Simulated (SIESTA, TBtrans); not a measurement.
# Transport through 21 atomic layers of GaP(001), P-terminated, between Pt(100) leads (relaxed at zero bias, lead layers held), part 3 of 3

A study of how the conductance of 21 atomic layers of GaP(001), P-terminated, between Pt(100) leads (relaxed at zero bias, lead layers held) changes with the level of theory. The current runs along the third cell vector; the first and last atoms are layers of the leads.

SIESTA 5.4.2 and TBtrans 5.4.2; PBE, numerical atomic orbitals (DZP), PseudoDojo norm-conserving files converted to PSML; other levels are named step by step (the session's first sound run).

So far, conductance (G₀): step 5 (transmission at zero bias, case PBE, DZP, periodic) 0.00121. Also open channels of the lead: step 5 4.06.

## (6) Self-consistent junction, 0 V, case basis SZP

This step: PBE, numerical atomic orbitals (SZP), PseudoDojo norm-conserving files converted to PSML; periodic run of the junction (SIESTA 5.4.2).

Changed here: basis SZP. A smaller basis is cheaper as a rule and a larger one more complete; the conductance shows what that is worth. The electrode was run again at this level first.

Contents of DEV.fdf:

```
SystemLabel DEV
NumberOfAtoms 47
NumberOfSpecies 3
%block ChemicalSpeciesLabel
  1 78 Pt
  2 15 P
  3 31 Ga
%endblock ChemicalSpeciesLabel
LatticeConstant 1.0 Ang
%block LatticeVectors
  3.970000 0.000000 0.000000
  0.000000 3.970000 0.000000
  0.000000 0.000000 53.972452
%endblock LatticeVectors
AtomicCoordinatesFormat Ang
%block AtomicCoordinatesAndAtomicSpecies
  0.000000 0.000000 0.992500 1
  1.985000 1.985000 0.992500 1
  1.985000 0.000000 2.977500 1
  0.000000 1.985000 2.977500 1
  0.000000 0.000000 4.962500 1
  1.985000 1.985000 4.962500 1
  1.985000 0.000000 6.947500 1
  0.000000 1.985000 6.947500 1
  0.000000 -0.000000 8.960730 1
  1.985000 1.985000 8.905929 1
  1.985000 0.000000 10.922375 1
  -0.000000 1.985000 11.048164 1
  0.000000 0.000000 12.363792 2
  1.985000 -0.000000 13.833227 3
  1.985000 1.985000 15.154952 2
  -0.000000 1.985000 16.515857 3
  0.000000 0.000000 17.869354 2
  1.985000 0.000000 19.225723 3
  1.985000 1.985000 20.577354 2
  -0.000000 1.985000 21.931808 3
  0.000000 0.000000 23.285606 2
  1.985000 -0.000000 24.639404 3
  1.985000 1.985000 25.993560 2
  -0.000000 1.985000 27.347449 3
  0.000000 0.000000 28.701604 2
  1.985000 -0.000000 30.055337 3
  1.985000 1.985000 31.410007 2
  -0.000000 1.985000 32.761653 3
  0.000000 0.000000 34.118175 2
  1.985000 0.000000 35.471827 3
  1.985000 1.985000 36.832616 2
  -0.000000 1.985000 38.154258 3
  0.000000 0.000000 39.623848 2
  1.985000 0.000000 40.940931 1
  0.000000 1.985000 41.065486 1
  0.000000 -0.000000 43.032171 1
  1.985000 1.985000 43.086677 1
  1.985000 0.000000 45.063421 1
  0.000000 1.985000 45.040781 1
  0.000000 0.000000 47.024952 1
  1.985000 1.985000 47.024952 1
  1.985000 0.000000 49.009952 1
  0.000000 1.985000 49.009952 1
  0.000000 0.000000 50.994952 1
  1.985000 1.985000 50.994952 1
  1.985000 0.000000 52.979952 1
  0.000000 1.985000 52.979952 1
%endblock AtomicCoordinatesAndAtomicSpecies
XC.Functional GGA
XC.Authors PBE
PAO.BasisSize SZP
PAO.EnergyShift 0.01 Ry
PAO.SplitNorm 0.15
Mesh.Cutoff 300 Ry
ElectronicTemperature 300 K
Spin non-polarized
MaxSCFIterations 200
SCF.MustConverge true
SCF.DM.Tolerance 0.0001
SCF.H.Tolerance 0.001 eV
SCF.Mixer.Method Pulay
SCF.Mixer.Weight 0.05
SCF.Mixer.History 10
WriteMullikenPop 1
%block kgrid.MonkhorstPack
  6 0 0 0.0
  0 6 0 0.0
  0 0 2 0.0
%endblock kgrid.MonkhorstPack
%block TS.Elecs
  Left
  Right
%endblock TS.Elecs
%block TS.Elec.Left
  HS ELEC.TSHS
  DM-init bulk
  chemical-potential Left
  semi-inf-direction -A3
  electrode-position 1
  bulk true
  Eta 0.0001 eV
  Out-of-core true
  tbt.Out-of-core false
%endblock TS.Elec.Left
%block TS.Elec.Right
  HS ELEC.TSHS
  DM-init bulk
  chemical-potential Right
  semi-inf-direction +A3
  electrode-position end -1
  bulk true
  Eta 0.0001 eV
  Out-of-core true
  tbt.Out-of-core false
%endblock TS.Elec.Right
%block TS.ChemPots
  Left
  Right
%endblock TS.ChemPots
%block TS.ChemPot.Left
  mu V/2
  contour.eq
    begin
      C-Left
      T-Left
    end
%endblock TS.ChemPot.Left
%block TS.Contour.C-Left
  part circle
  from -120.0 eV + V/2 to -10 kT + V/2
  points 40
  method g-legendre
%endblock TS.Contour.C-Left
%block TS.Contour.T-Left
  part tail
  from prev to inf
  points 10
  method g-fermi
%endblock TS.Contour.T-Left
%block TS.ChemPot.Right
  mu -V/2
  contour.eq
    begin
      C-Right
      T-Right
    end
%endblock TS.ChemPot.Right
%block TS.Contour.C-Right
  part circle
  from -120.0 eV - V/2 to -10 kT - V/2
  points 40
  method g-legendre
%endblock TS.Contour.C-Right
%block TS.Contour.T-Right
  part tail
  from prev to inf
  points 10
  method g-fermi
%endblock TS.Contour.T-Right
TS.Elecs.Neglect.Principal true
TS.Contours.Eq.Pole 2.5 eV
%block TS.Contours.nEq
  neq
%endblock TS.Contours.nEq
%block TS.Contour.nEq.neq
  part line
  from -|V|/2 - 5 kT to |V|/2 + 5 kT
  delta 0.02 eV
  method mid-rule
%endblock TS.Contour.nEq.neq
Diag.ParallelOverK true
SaveElectrostaticPotential true
DM.UseSaveDM true
SolutionMethod diagon
TS.HS.Save true
```

The run is started by

```console
> OMP_NUM_THREADS=1 mpirun -n 4 siesta DEV.fdf > szp.scf0.out
```

Output:

```text
[...]
initatomlists: Number of atoms, orbitals, and projectors:     47   577  1210
siesta: k-grid: Number of k-points = 46
Attempting to read DM from file... Failed...
InitMesh: MESH = 48 x 48 x 576 = 1327104
[...]
iscf     Eharris(eV)        E_KS(eV)     FreeEng(eV)     dDmax    Ef(eV) dHmax(eV)
[...]
scf:   55  -115234.255917  -115234.255917  -115234.403502  0.000019 -2.935159  0.001523
   scf:   56  -115234.255917  -115234.255917  -115234.403502  0.000023 -2.935168  0.001882
   scf:   57  -115234.255914  -115234.255915  -115234.403502  0.000016 -2.935210  0.002342
   scf:   58  -115234.255913  -115234.255914  -115234.403502  0.000008 -2.935240  0.000718
[...]
SCF Convergence by DM+H criterion
max |DM_out - DM_in|         :     0.0000076503
max |H_out - H_in|      (eV) :     0.0007176655
SCF cycle converged after 58 iterations
siesta:         Total = -115234.255914
siesta:         Fermi =      -2.935240
Job completed
```

Wall time 12 min (4 MPI ranks of Arm Neoverse V1, shared host); peak memory 1.6 GiB.

This step gave:

```
free energy  : -115234.4035 eV
Fermi energy : -2.935 eV
orbitals     : 577
lead step    : 0.005238 eV
```

Counted from each run's Fermi level, the end layer's on-site energies lie 0.0052 eV from those of the bulk electrode, a small step on average.

## (7) T(E) at 0 V, case basis SZP

This step: PBE, numerical atomic orbitals (SZP), PseudoDojo norm-conserving files converted to PSML; Hamiltonian of the periodic cell between leads' self-energies (TBtrans 5.4.2).

Contents of TBT.fdf:

```
TS.Voltage 0 eV
TBT.HS DEV.TSHS
%block TBT.k
  8 0 0 0.0
  0 8 0 0.0
  0 0 1 0.0
%endblock TBT.k
%block TBT.Contour.line
  from -1.02 eV to 1.02 eV
  delta 0.04 eV
  method mid-rule
%endblock TBT.Contour.line
TBT.T.Bulk true
TBT.DOS.Gf true
TBT.T.Eig 3
TBT.Elecs.Eta 0.0001 eV
%include DEV.fdf
```

The run is started by

```console
> OMP_NUM_THREADS=1 mpirun -n 4 tbtrans TBT.fdf > szp.tbt0.out
```

Output:

```text
[set-up: chosen lines alone; mixer, timer, moment and ruler lines and repeats of a warning are left out throughout]
                           *  WELCOME TO TBtrans  *
reinit: Reading from file TBT.fdf
reinit: System Label: DEV
tbt: Number of transport k-points = 34
tbt: Electronic temperature (reference)             =  300.0000 K
tbt: No applied bias
tbt:           >> Electrodes <<
tbt: >> Left
tbt:   Chemical shift                               =    0.000000 eV
tbt:   Electronic temperature                       =  300.000000 K
[...]
tbt:   Electronic temperature                       =  300.000000 K
tbt:   Electrode self-energy imaginary Eta          =  0.1000E-03 eV
ts:              >> TBtrans contour <<
 Left principal cell is perfect!
 Right principal cell is perfect!
Region (31): [A]-device
  [ 9 -- 39 ]
  [ 1 -- 8 ]
  [ 9 -- 14 ]
  [ 40 -- 47 ]
  [ 33 -- 39 ]
Region (6): [TRI] device region
tbt: [memory] sum of electrode and sparse: 11.860 MB
tbt: Estimated file size of DEV.TBT.nc: 3.864 MB
[...]
Currents (ensure entire Fermi function window):
Left -> Right, V [V] / I [A]:  0.00000     V /  0.00000     A
Left -> Right, V [V] / P [W]:  0.00000     V /  0.00000     W
```

Run time: 61 s. Hardware: 4 MPI ranks; peak memory 0.23 GiB.

This step gave:

- transmission at the Fermi level: 0.001023
- conductance: 9.98e-4 G₀
- conductance per area: 4.91e11 S/m²
- thermopower: 9.410 μV/K

One spin. Table of transmission by energy, zero at the Fermi level:

```
energy (eV)  transmission
     -1.000       0.00543
     -0.920       0.00395
     -0.800       0.00292
     -0.720       0.00252
     -0.600       0.00210
     -0.520       0.00189
     -0.440       0.00170
     -0.320       0.00147
     -0.240       0.00133
     -0.160       0.00119
     -0.040       0.00104
      0.000       0.00102
      0.040        9.3e-4
      0.160        8.0e-4
      0.240        7.4e-4
      0.320        7.8e-4
      0.440       0.00110
      0.520       0.00165
      0.600       0.00278
      0.720        0.0109
      0.800        0.0706
      0.920        0.0801
      0.960        0.0854
      1.000        0.0532
```

The conductance is 1.0e-3 G0, 17 % under that of the case PBE, DZP, periodic. At the Fermi level one eigenchannel carries it, with T = 0.0010 (means over the transverse mesh). The thermopower is positive, since T(E) falls through the Fermi level. A single transverse k-point gives 89 % of T at the Fermi level, so the value hangs on the mesh. Per area that is a resistance of 2.04 Ω µm².

## (8) Levels compared

This step: transmission of one junction over levels of basis, functional and code, with cost (SIESTA post-processed).

The levels are set side by side. They share one geometry, unless a row names other leads, so they differ by the settings that each row names.

Times from shared hosts. Ladder, by row:

```csv
level,program,"T at E_F, sum over listed spins",conductance (G0),r.m.s. of T(E) from the first row,"core-minutes, all zero-bias steps"
"PBE, DZP, periodic",TBtrans,0.001223,0.001207,0,97.24
basis SZP,TBtrans,0.001023,9.98e-4,0.00474,51.08
```

1e-10 stands for smaller values and for energies where a level's lead has no channel. Transmission against energy, zero at the Fermi level:

```
energy (eV)  PBE, DZP, periodic  basis SZP
     -1.000             0.00634    0.00543
     -0.920             0.00463    0.00395
     -0.880             0.00413    0.00353
     -0.800             0.00340    0.00292
     -0.720             0.00299    0.00252
     -0.640             0.00263    0.00222
     -0.600             0.00251    0.00210
     -0.520             0.00227    0.00189
     -0.440             0.00208    0.00170
     -0.360             0.00191    0.00155
     -0.320             0.00183    0.00147
     -0.240             0.00164    0.00133
     -0.160             0.00147    0.00119
     -0.120             0.00139    0.00113
     -0.040             0.00126    0.00104
      0.000             0.00122    0.00102
      0.040             0.00114     9.3e-4
      0.120             0.00103     8.4e-4
      0.160             0.00100     8.0e-4
      0.240              9.5e-4     7.4e-4
      0.320             0.00101     7.8e-4
      0.360             0.00109     8.4e-4
      0.440             0.00147    0.00110
      0.520             0.00218    0.00165
      0.600             0.00373    0.00278
      0.640             0.00575    0.00402
      0.720              0.0150     0.0109
      0.800              0.0671     0.0706
      0.880              0.0717     0.0555
      0.920              0.0892     0.0801
      1.000              0.0607     0.0532
```

## (9) What came out

```yaml
conductance_pbe_dzp_periodic: 0.00121 G₀
conductance_basis_szp: 1.0e-3 G₀
largest_force_component_left_on_a_free_atom_in_the_relaxation_shown_at_its_settings: 0.0606 eV/Å
```

What this shows: The conductance is 0.00121 G0 by PBE, DZP, periodic and spans 1.0e-3 (basis SZP) to 0.00121 G0 (PBE, DZP, periodic) over the 2 levels of the ladder counted here; side tests aren't counted. So the choice matters moderately. In the case PBE, DZP, periodic the junction passes 0.029 % of what the lead's channels allow, which is tunnelling. Among rungs that give a conductance the cost spans 51 to 97 core-minutes on shared hosts, where costs within about 30 % count as alike and the number of cycles enters too; no other level comes within 10 % of the conductance by PBE, DZP, periodic. The transverse mesh and the energy step were not refined, so the conductance is not shown to be converged. The barrier is strained to the lead's lattice, with one termination and registry; semilocal functionals give it too small a gap. Spin-orbit coupling is left out. Of the session's 8 records, 1 is not shown: repeated electrode runs and relaxations, cycles of the same form as earlier ones, some side tests of settings, or summaries that rest on unsound runs.

[Logs are printed without paths, hosts, clocks, repeated set-up lines and the standing remarks that a program may print on its own settings, such as how far it seeks lower states.]

[Hosts, paths, dates, database ids (printed as entryN), source tags and the programs' standing remarks are cut or masked in the printed files.]

[The hand estimate by Mott's formula is printed only where it lies within 25 % of the full integral.]
